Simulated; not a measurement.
Computed results, one entry a study.

## Al3GaAs4 (Al on 75 % of the Ga sites, one arrangement): spectral function in the small cell's zone

The structure is orthorhombic, space group Amm2 (No. 38). The conventional cell has a = 4.002 Å, b = 8.003 Å, c = 11.318 Å, α = 90.00°, β = 90.00°, γ = 90.00°. As has 4 Al at 2.45 Å nearest. Nearest to As lie 3 Al at 2.45 Å and 1 Ga at 2.46 Å. Nearest to As lie 2 Al at 2.45 Å and 2 Ga at 2.46 Å. Ga has 4 As at 2.46 Å nearest. Nearest to Al lie 4 As at 2.45 Å. Al has 4 As at 2.45 Å nearest. It derives from GaAs. Farther neighbours are not listed.

```yaml
method: DFT, PBE, plane-wave PAW, default files, scalar-relativistic
program: unnamed code
settings_of_one_run: cutoff 420 eV, 6×6×6 k-mesh, Fermi-Dirac occupations, smearing width 0.05 eV, photon energies (21.2, 40.8, 1486.7, 5414.7, 8047.8) eV, gaussian fwhm 0.3 eV, lorentzian fwhm at zero 0.05 eV, lorentzian slope 0.08 eV per eV, sample temperature 300 K, light linear, emission gaussian fwhm 0.5 eV, DOS method Gaussian, spectral half width 0.2 eV, supercell matrix ([-2, 0, 0], [0, 0, 2], [0, 2, 0]), paw
cost: 3 runs, 3.3 min in all on 4 threads of Intel Xeon Platinum 8259CL at 2.50GHz (Skylake/Cascade Lake), shared host (the runs of this entry)
notes: The structure was built from a prototype and need not be the compound’s stable phase. At 1486.7 eV the valence spectrum has its highest listed peaks within 13 eV at 2.0 eV (As 4p), 5.2 eV (As 4p) and 10.4 eV (As 4s), and the deeper Ga 3d line at 14.5 eV is higher still (without the spin–orbit splitting that a measurement shows). Semilocal Kohn–Sham gaps are too small.
least_gap_of_the_main_run_on_its_meshes_and_path: 1.18 eV
valence_top_among_the_solved_points: 0.00 eV, weight 0.97 at (0.00, 0.00, 0.00) of the small cell's zone
conduction_bottom_among_the_solved_points: 1.18 eV, weight 0.34 at (0.00, 0.00, 0.00) of the small cell's zone
weight_of_the_stored_levels_near_the_edges_6_ev_each_way_at_most_held_by_levels_of_under_half_a_state: 19 %, in 4.3 levels a point
strongest_listed_peak_within_13_ev_of_the_zero_at_1486p7_ev: 10.4 eV binding, mostly As 4s
strongest_listed_peak_within_13_ev_of_the_zero_at_21p2_ev: 2.0 eV binding, mostly As 4p
```

In Al3GaAs4 (Al on 75 % of the Ga sites, one arrangement), 65 % of the unfolded weight of the stored levels near the edges (6 eV each way at most) lies in levels of weight 0.8 or more, which follow one band of the small cell, and 19 % in levels under 0.5; close or degenerate levels can share a band's weight without a visible splitting, and the cell has a gap of 1.18 eV. At 21.2 eV the valence spectrum has its highest listed peaks within 10.8 eV at 1.5 eV (As 4p), 2.0 eV (As 4p) and 5.2 eV (As 4p).

[Logs are printed without paths, hosts, clocks, repeated set-up lines and the standing remarks that a program may print on its own settings, such as how far it seeks lower states.]

[Hosts, paths, dates, database ids (printed as entryN), source tags and the programs' standing remarks are cut or masked in the printed files.]

[Maps of the electrostatic potential energy from the program leave out the sawtooth potential of an applied field or a dipole correction, so their vacuum need not be flat; work functions include it.]
